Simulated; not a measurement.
## WSeS monolayer, Janus: vibrational entropy S against temperature, fitted and tested on a withheld row

System: WSeS monolayer, Janus, 1 W, 1 S and 1 Se in the cell. Cell as run: a = 3.207, b = 3.207, c = 30.400 Å, angles 90.0, 90.0, 120.0°, 3 atoms. From the study “WSeS monolayer, Janus: phonons and vibrational spectra”.

Method: DFT PBEsol, scalar-relativistic, plane waves, PAW. Settings shared by all rows: cutoff 420 eV, 12×12×1 k-mesh, 6×6×1 q-mesh, fixed occupations. Values taken over the cell's volume include its vacuum. The program's warnings: phonon interpolation lacks quadrupole term. Without the field, the optical modes at Γ span 203 to 419 cm⁻¹. In a sheet or slab the interpolated bending branch near Γ is rough, since the rotational sum rule isn't imposed. Spin-orbit coupling is left out, which can matter for the heavy elements here. The starting cell was built on a prototype and not taken from a measurement. These are harmonic frequencies at zero temperature: anharmonic shifts, linewidths and thermal expansion are left out.

Harmonic thermodynamic functions per atom, from the density of states. Interpolated from a 6×6×1 q mesh.

Computed values, one withheld:

```tsv
temperature (K)	vibrational entropy S (J/mol-atom/K)
0	0.00
100	7.73
200	18.60
300	27.08
400	33.63
500	?
600	43.27
700	47.02
800	50.28
900	53.17
1000	55.77
```

What vibrational entropy S should the row at temperature = 500 K hold? Fit a suitable law to the other rows.

**Law.** At high temperature the harmonic entropy is S = 3R [ln(T/θ₀) + 1] + b/T², with kθ₀ the geometric mean of ħω, so S − 3R ln T is a straight line in 1/T² (3R = 24.943 J/(mol K), T in K). Only rows from 300 K up are used. In symbols, S − 3R ln T = c0 + c1 (10⁴/T²), with vibrational entropy S in J/mol-atom/K.

**Fit.** Least squares on 7 rows: the means are 0.0371096 for 10⁴/T² and -116.169 for S − 3R ln T; the sums about the means are Sxx = 0.00829651 and Sxy = 0.110382. So c1 = Sxy/Sxx = 13.3046 and c0 = -116.169 − c1 × 0.0371096 = -116.662.

```tsv
temperature (K)	10⁴/T²	S − 3R ln T	computed	fit	computed − fit
300	0.11111	-115.1917	27.08	27.088	-0.008
400	0.0625	-115.8175	33.63	33.617	0.013
600	0.027778	-116.2912	43.27	43.269	0.001
700	0.020408	-116.3862	47.02	47.016	0.004
800	0.015625	-116.4569	50.28	50.283	-0.003
900	0.012346	-116.5049	53.17	53.177	-0.007
1000	0.01	-116.5329	55.77	55.774	-0.004
```

The intercept is 3R (1 − ln θ₀), so θ₀ = exp(1 − c0/3R) = 292 K, or 203 cm⁻¹.

**Prediction.** At temperature = 500 K, 10⁴/T² = 0.04, the fit gives S − 3R ln T = -116.1298, so the law predicts 38.884 J/mol-atom/K. The computed value is 38.89 J/mol-atom/K, within one unit of its last digit of the prediction. The row lies between fitted rows, so this is an interpolation.

Cost of the run (DFPT phonons, PBEsol, WSeS, 3 atoms, k-mesh 12×12×1, cutoff 420 eV, q-mesh 6×6×1): 7.7 min of wall time on 8 threads of Arm Neoverse V1, shared host.

[Logs are printed without paths, hosts, clocks, repeated set-up lines and the standing remarks that a program may print on its own settings, such as how far it seeks lower states.]

[Hosts, paths, dates, database ids (printed as entryN), source tags and the programs' standing remarks are cut or masked in the printed files.]
